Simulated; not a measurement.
# Magnetic starts on CuS in the rock-salt structure

Aim: find out whether CuS in the rock-salt structure keeps magnetic moments.

Method: PBEsol with U = 6.6 eV on Cu d; plane waves, collinear spin, no spin–orbit coupling.

### Step 1. The starting structure

The structure is cubic, space group Fm-3m (No. 225). The conventional cell has a = 4.932 Å, b = 4.932 Å, c = 4.932 Å, α = 90.00°, β = 90.00°, γ = 90.00°. Nearest to Cu lie 6 S at 2.47 Å. S has 6 Cu at 2.47 Å nearest. rocksalt prototype, lattice guessed from radii. Farther neighbours and most contacts between anions are not listed.

This cell was built for the study (rocksalt prototype, lattice guessed from radii), not taken from an experiment; the compound need not form in this structure.

The cell was relaxed beforehand under PBE with U = 6.9 eV on Cu d, from parallel moments.

### Step 2. A first run with parallel moments

One run in the crystal's own cell, under PBEsol with U = 6.6 eV on Cu d, shows which elements keep a moment. Transition or f elements with 0.3 μB or more enter the spin model; moments induced on other atoms do not.

input.yaml reads:

```yaml
crystal:
  lattice:
    - [0.0, 2.4661977035, 2.4661977035]
    - [2.4661977035, 0.0, 2.4661977035]
    - [2.4661977035, 2.4661977035, 0.0]
  atoms:
    - { symbol: Cu, position: [0.0, 0.0, 0.0], spin: 1.0 }
    - { symbol: S, position: [0.5, 0.5, 0.5] }
magnetization:
  spin_polarized: true
kpoints:
  mp_grid: { grid: [9, 9, 9] }
hamiltonian:
  xc: pbesol
  hubbard: { sites: [{ species: Cu, l: d, u_eff: 6.6 }] }
scf:
  occupations: { method: fermi_dirac, width: 0.05 }
output:
  eigenvalues: true
```

Command:

```
dft run input.yaml --threads 1 --pin off --max-ram 3072MiB --backend cpu --events-out ev --progress --plain --runs-dir out
```

Numbers of over 12 decimals in the logs are rounded to 6 here.

Output:

```text
Cu: projections on atomic orbitals take those of the free atom [Ne] 3s2 3p6 3d10 4s1, of charge +0.00 (hamiltonian.pseudopotentials.projection_atoms); the dataset's partial waves leave at most 2.0e-6 of an orbital's norm unspanned inside its sphere
S: projections on atomic orbitals take those of the free atom [Ne] 3s2 3p4, of charge +0.00 (hamiltonian.pseudopotentials.projection_atoms); the dataset's partial waves leave at most 1.6e-7 of an orbital's norm unspanned inside its sphere
Engine: dft, aarch64-unknown-linux-gnu
Pseudopotentials: kind: paw
Pseudopotential: Cu, paw, valence charge 19, recommended cutoff 420 eV (normal), Cu.paw
Pseudopotential: S, paw, valence charge 6, recommended cutoff 420 eV (normal), S.paw
Functional definition: PBEsol
  exchange = pbesol_x
  correlation = pbesol_c
Crystal: 2 atoms, lattice volume = 29.999 Å³
Basis set: ecut = 420 eV, 561 PW (Γ)
Bands: 17, of which v1, the nominal top of the filled ones, is band 13 counted from 1 (12 counted from 0)
Symmetry: 48 space group operations
Space group: Fm-3m (ITA 225), of the structure as read, at distance tolerance 3.1e-5 Å
Magnetic group: BNS 225.116 (UNI 1618), of the structure as read, at distance tolerance 3.1e-5 Å
k-points: 35 of 729
Non-local potential: Cu, projectors of the file, l = 0: 3, l = 1: 2, l = 2: 3, l = 3: 1
Non-local potential: S, projectors of the file, l = 0: 2, l = 1: 2, l = 2: 2
PAW form: soft (Blöchl's): semilocal exchange-correlation on the pseudo side does not see the compensation charge
PAW frozen core: Cu, regenerated for the run's functional, and the local potential with it (the file was generated under x = pbe(κ = 0.804, μ = 0.219515), c = pbe(β = 0.066725))
PAW frozen core: S, regenerated for the run's functional, and the local potential with it (the file was generated under x = pbe(κ = 0.804, μ = 0.219515), c = pbe(β = 0.066725))
PAW one-centre angular grid: Cu, 590 points (default); XC on 64 Gauss nodes
PAW one-centre angular grid: S, 110 points (default); XC on 64 Gauss nodes
Initial density: superposition of atomic densities (chi_scale 0.1, normalization cell)
Starting moments: Σ|m| = 1 μB on 1 of 2 sites
Initial wavefunctions: pseudopotential atomic-orbital guess
Functional: x = pbesol(κ = 0.804, μ = 0.123457), c = pbesol(β = 0.046)
SCF iter   1: F=—  HF=-7473.338591 eV  |F-HF|=—  |Δ(HF+E_count)|=         —  Δρ=1.23e-1 (↑1.23e-1 ↓1.66e-2)  dr2=4.06e0  dr2_m=9.38e-1  M=0.381 μB ∫|m|=0.396 μB  β_m=0.30  ethr=3.10e-3  ⟨swp⟩=4.4  Hψ=5544  notcnv=0
preconditioner: auto → Kerker (q_TF=auto, 2.647 Å⁻¹)  [metal: Δε(μ)=0.024 eV  Ē_g=11.179 eV  σ=0.050 eV  W_gap=0.12  n_scr=14 (ndim 8)  ℏωp=28.0 eV  f_vac=0.000  D(μ)=1.44/eV (n_scr^D=14)]
[...]
SCF iter  13: F=-7472.950698 eV  HF=-7472.950698 eV  |F-HF|=1.42e-8  |Δ(HF+E_count)|=   5.12e-7  Δρ=9.00e-6 (↑9.00e-6 ↓8.32e-6)  dr2=2.55e-8  dr2_m=8.92e-9  M=0.000 μB ∫|m|=0.000 μB  β_m=0.99  ethr=4.00e-10  ⟨swp⟩=1.1  Hψ=3325  notcnv=0
iter 14 did not close the SCF: its close was put off for a magnetic moment that had not settled (scf_convergence_deferred on its scf_iter line)
SCF iter  14: F=-7472.950698 eV  HF=-7472.950698 eV  |F-HF|=3.82e-11  |Δ(HF+E_count)|=   2.35e-8  Δρ=8.70e-7 (↑3.29e-7 ↓8.70e-7)  dr2=1.48e-10  dr2_m=6.43e-11  M=0.000 μB ∫|m|=0.000 μB  β_m=0.99  ethr=1.02e-10  ⟨swp⟩=1.0  Hψ=3199  notcnv=0
SCF iter  15: F=-7472.950698 eV  HF=-7472.950698 eV  |F-HF|=9.09e-13  |Δ(HF+E_count)|=  9.37e-11  Δρ=5.14e-8 (↑4.67e-8 ↓5.14e-8)  dr2=3.24e-13  dr2_m=5.73e-13  M=-0.000 μB ∫|m|=0.000 μB  ethr=1.00e-12  ⟨swp⟩=1.0  Hψ=2963  notcnv=0
SCF 1 converged in 15 iterations: F = -7472.950698 eV  dr2 = 3.24e-13
[...]
WARN: the starting moments were not kept: the SCF closed with an absolute magnetisation of 4.0e-7 μB, where they sum to 1 μB in size (1 site). That is at most 0.1 of that sum. Measured as dr2_m measures the in/out step, that magnetisation stands 1.4e-13 eV from none, at or under the dr2_threshold of 1.0e-7 eV: it is no larger than a step whose dr2_m would equal this threshold. The system may hold no moment; this SCF  [...]
SCF converged after 15 iterations
Magnetization: -0.0000 μB (12.5000 up, 12.5000 down)
Absolute magnetization: 0.0000 μB (∫|ρ↑−ρ↓|, with the PAW one-centre terms)
Spin contamination: 0.0000 ħ² per cell (⟨S²⟩ above its minimum at these occupations)
Per-site moments (μB) at R_I (Å): [(-2.2375537630606333e-7, 1.017307), (-2.4549696325270774e-8, 1.017307)]
Free energy (F): -7472.950698 eV
Harris-Foulkes:  -7472.950698 eV  (|F-HF|=9.09e-13)
Internal energy: -7472.940952 eV  (E = F + TS)
E sigma→0 (E₀):  -7472.945825 eV
Entropy (-TS):   -0.009747 eV (-4.873 meV/atom)
Fermi energy:    10.216524 eV
--- Per-component energies (eV) ---
  E_band       = -458.039817
  E_kinetic    = 405.794537
  E_local      = -5185.231698  (includes V_loc(G=0)·N_el)
  E_nonlocal   = 432.192094
  E_hartree    = 2296.288917
  E_xc         = -183.067612
  E_vxc        = -200.074673  (∫ρ·V_xc dr)
  E_hubbard    = 0.750103  (on-site DFT+U / exact-exchange correction)
  E_vhub       = -30.711557  (the Hubbard potential's part of the band-sum identity)
  E_paw        = -2220.326126  (= ΣΔE_a)
  E_vpaw       = -472.586679  (= ΣTr[D̂ρ^β])
  E_aug_tail   = 0.000291  (compensation charges beyond the density's cutoff)
  E_ewald      = -3019.609609
  E_core_change = 0.268151  (= ΣΔE_core)
  E_smearing   = -0.009747  (= −TS)
  E_closure    = 0.000000  (closes the sum)
  Σ components = -7472.950698   (vs F -7472.950698, Δ=0.00e0)
--- Band table (eV; the first three rows and the last of 70) ---
  k-point 0 ↑: bands = [... 9 lower, 5.8600, 9.7852, 9.7852, 9.7852, 14.1567, 20.3272, 20.3272, 20.3272]
  k-point 1 ↑: bands = [... 9 lower, 5.7748, 8.9609, 9.9568, 9.9568, 14.9531, 19.5049, 20.3027, 20.3027]
  k-point 2 ↑: bands = [... 9 lower, 5.7979, 7.6697, 10.3691, 10.3691, 15.8247, 18.9981, 19.2624, 19.2624]
  k-point 34 ↓: bands = [... 9 lower, 6.5432, 7.2321, 7.3133, 8.3331, 15.4669, 18.4262, 18.8746, 20.2945]
Occupation matrices written to <dir>
```

Run time: 3.4 s. Hardware: 1 thread of Arm Neoverse V2, shared host; peak memory 0.29 GiB.

No atom keeps a moment above 0.05 μB.

The run ends non-magnetic; no element reaches 0.3 μB.

### Step 3. Parallel start

The parallel start is run again with a narrower occupation width, which is kinder to small moments.

Changes to input.yaml since step 2:

```diff
@@ -16,3 +16,3 @@
 scf:
-  occupations: { method: fermi_dirac, width: 0.05 }
+  occupations: { method: fermi_dirac, width: 0.04 }
 output:
```

Output:

```text
[...]
Crystal: 2 atoms, lattice volume = 29.999 Å³
Basis set: ecut = 420 eV, 561 PW (Γ)
Bands: 17, of which v1, the nominal top of the filled ones, is band 13 counted from 1 (12 counted from 0)
[... 1 set-up line left out ...]
[...]
k-points: 35 of 729
[...]
Starting moments: Σ|m| = 1 μB on 1 of 2 sites
[...]
SCF iter   1: F=—  HF=-7473.336470 eV  |F-HF|=—  |Δ(HF+E_count)|=         —  Δρ=1.23e-1 (↑1.23e-1 ↓1.65e-2)  dr2=4.05e0  dr2_m=9.45e-1  M=0.377 μB ∫|m|=0.393 μB  β_m=0.30  ethr=3.10e-3  ⟨swp⟩=4.3  Hψ=5543  notcnv=0
[...]
SCF iter  15: F=-7472.948919 eV  HF=-7472.948919 eV  |F-HF|=0.00e0  |Δ(HF+E_count)|=  7.55e-11  Δρ=7.30e-8 (↑5.81e-8 ↓7.30e-8)  dr2=8.74e-13  dr2_m=1.02e-12  M=-0.000 μB ∫|m|=0.000 μB  ethr=1.00e-12  ⟨swp⟩=1.0  Hψ=2888  notcnv=0
SCF 1 converged in 15 iterations: F = -7472.948919 eV  dr2 = 8.74e-13
[...]
SCF converged after 15 iterations
Magnetization: -0.0000 μB (12.5000 up, 12.5000 down)
Absolute magnetization: 0.0000 μB (∫|ρ↑−ρ↓|, with the PAW one-centre terms)
[...]
Per-site moments (μB) at R_I (Å): [(-3.786563890122507e-7, 1.017307), (-2.834141374521024e-7, 1.017307)]
Free energy (F): -7472.948919 eV
[...]
Internal energy: -7472.942450 eV  (E = F + TS)
E sigma→0 (E₀):  -7472.945684 eV
Entropy (-TS):   -0.006469 eV (-3.234 meV/atom)
Fermi energy:    10.218988 eV
[...]
--- Band table (eV; the first three rows and the last of 70) ---
  k-point 0 ↑: bands = [... 9 lower, 5.8590, 9.7856, 9.7856, 9.7856, 14.1568, 20.3272, 20.3272, 20.3272]
  k-point 1 ↑: bands = [... 9 lower, 5.7738, 8.9612, 9.9571, 9.9571, 14.9533, 19.5049, 20.3027, 20.3027]
  k-point 2 ↑: bands = [... 9 lower, 5.7968, 7.6696, 10.3693, 10.3693, 15.8248, 18.9982, 19.2624, 19.2624]
  k-point 34 ↓: bands = [... 9 lower, 6.5423, 7.2314, 7.3130, 8.3328, 15.4669, 18.4262, 18.8747, 20.2946]
Occupation matrices written to <dir>
```

The job ended after 3 s (1 thread; peak memory 0.29 GiB).

No atom keeps a moment above 0.05 μB.

The run ends non-magnetic.

### Step 4. Compensated q=(0,1/2,1/2) +− start

Some crystals lose a parallel moment but keep an opposed one, so this pattern is tried.

input.yaml, the sections that differ from step 3:

```yaml
crystal:
  lattice:
    - [0.0, 2.4661977035, 2.4661977035]
    - [4.932395407, 0.0, 4.932395407]
    - [4.932395407, 2.4661977035, 2.4661977035]
  atoms:
    - { symbol: Cu, position: [0.0, 0.0, 0.0], spin: 1.0 }
    - { symbol: Cu, position: [0.0, 0.5, 0.0], spin: -1.0 }
    - { symbol: S, position: [0.5, 0.0, 0.5] }
    - { symbol: S, position: [0.5, 0.5, 0.5] }
output:
  eigenvalues: true
  write_density: true
  write_potential: true
  elf: true
  volumetric_format: npy
# magnetization, kpoints, hamiltonian, scf: as in step 3
```

Output:

```text
[...]
Crystal: 4 atoms, lattice volume = 59.999 Å³
Basis set: ecut = 420 eV, 1149 PW (Γ)
Bands: 32, of which v1, the nominal top of the filled ones, is band 25 counted from 1 (24 counted from 0)
Symmetry: 16 space group operations
[...]
k-points: 75 of 729
[...]
Starting moments: Σ|m| = 2 μB on 2 of 4 sites
[...]
k-point 0 ↑: bands = [... 21 lower, 7.8196, 7.8196, 9.7815, 9.7815, 9.7874, 11.9939, 14.1560, 16.9027, ... 3 higher]
  k-point 1 ↑: bands = [... 21 lower, 7.8092, 8.2527, 8.9595, 9.9534, 9.9570, 12.6804, 14.9523, 17.2067, ... 3 higher]
  k-point 2 ↑: bands = [... 21 lower, 7.6698, 8.5749, 9.1768, 10.3666, 10.3696, 14.0192, 15.8240, 17.8764, ... 3 higher]
  k-point 74 ↓: bands = [... 21 lower, 7.2351, 7.3133, 7.3381, 8.3337, 8.4213, 15.3611, 15.4667, 18.3715, ... 3 higher]
Occupation matrices written to <dir>
[key lines of the parts left out:]
SCF converged after 15 iterations
Magnetization: 0.0000 μB (25.0000 up, 25.0000 down)
Free energy (F): -14945.902198 eV
Fermi energy:    10.166111 eV
```

The job ended after 12 s (1 thread; peak memory 0.49 GiB).

No atom keeps a moment above 0.05 μB.

The run ends non-magnetic.

### Step 5. Compensated q=(0,0,1/2) +− start

Some crystals lose a parallel moment but keep an opposed one, so this pattern is tried.

This run holds the same structure in another cell (b 6.975 → 3.488 Å, c 6.041 → 6.975 Å, α 30.0 → 60.0°, β 54.7 → 60.0°).

input.yaml, the sections that differ from step 4:

```yaml
crystal:
  lattice:
    - [0.0, 2.4661977035, 2.4661977035]
    - [2.4661977035, 0.0, 2.4661977035]
    - [4.932395407, 4.932395407, 0.0]
  atoms:
    - { symbol: Cu, position: [0.0, 0.0, 0.0], spin: 1.0 }
    - { symbol: Cu, position: [0.0, 0.0, 0.5], spin: -1.0 }
    - { symbol: S, position: [0.5, 0.5, 0.25] }
    - { symbol: S, position: [0.5, 0.5, 0.75] }
kpoints:
  mp_grid: { grid: [10, 10, 5] }
output:
  eigenvalues: true
# magnetization, hamiltonian, scf: as in step 4
```

Output:

```text
[...]
Crystal: 4 atoms, lattice volume = 59.999 Å³
Basis set: ecut = 420 eV, 1141 PW (Γ)
Bands: 32, of which v1, the nominal top of the filled ones, is band 25 counted from 1 (24 counted from 0)
Symmetry: 12 space group operations
[...]
k-points: 58 of 500
[...]
Starting moments: Σ|m| = 2 μB on 2 of 4 sites
[...]
k-point 1 ↑: bands = [... 21 lower, 9.0898, 9.9233, 9.9233, 11.0514, 11.0514, 14.8291, 15.1151, 17.3747, ... 3 higher]
  k-point 2 ↑: bands = [... 21 lower, 7.8951, 10.2745, 10.2745, 10.6970, 10.6970, 15.6322, 15.7533, 18.2952, ... 3 higher]
  k-point 57 ↓: bands = [... 21 lower, 7.4017, 7.5857, 7.6667, 8.5079, 10.3866, 15.0837, 15.6371, 17.9799, ... 3 higher]
Occupation matrices written to <dir>
[key lines of the parts left out:]
SCF converged after 14 iterations
Magnetization: 0.0000 μB (25.0000 up, 25.0000 down)
Free energy (F): -14945.928721 eV
Fermi energy:    10.245597 eV
```

Elapsed: 7.6 s, on 1 thread; peak memory 0.45 GiB.

No atom keeps a moment above 0.05 μB.

The run ends non-magnetic.

### Step 6. Outcome

| Item | Value |
| --- | --- |
| start “parallel +” | non-magnetic |
| start “compensated q=(0,1/2,1/2) +−” | non-magnetic |
| start “compensated q=(0,0,1/2) +−” | non-magnetic |

**Reading.** CuS in the rock-salt structure keeps no moment at this level from any start that finished. In an undistorted cell degenerate orbitals stay equally filled, which can quench a moment that a distorted cell would keep. The cell was built from a prototype and relaxed; a distortion that needs a larger cell, or another structure that the compound may prefer, is not captured.

[Logs and program files are shortened in this print: banners, set-up blocks, solver, clock and traceback lines can be left out without a mark of their own.]

[Logs are printed without paths, hosts, clocks, repeated set-up lines and the standing remarks that a program may print on its own settings, such as how far it seeks lower states.]

[Hosts, paths, dates, database ids (printed as entryN), source tags and the programs' standing remarks are cut or masked in the printed files.]

[Where a cell is said to come from a database of computed structures, the database is the Materials Project.]
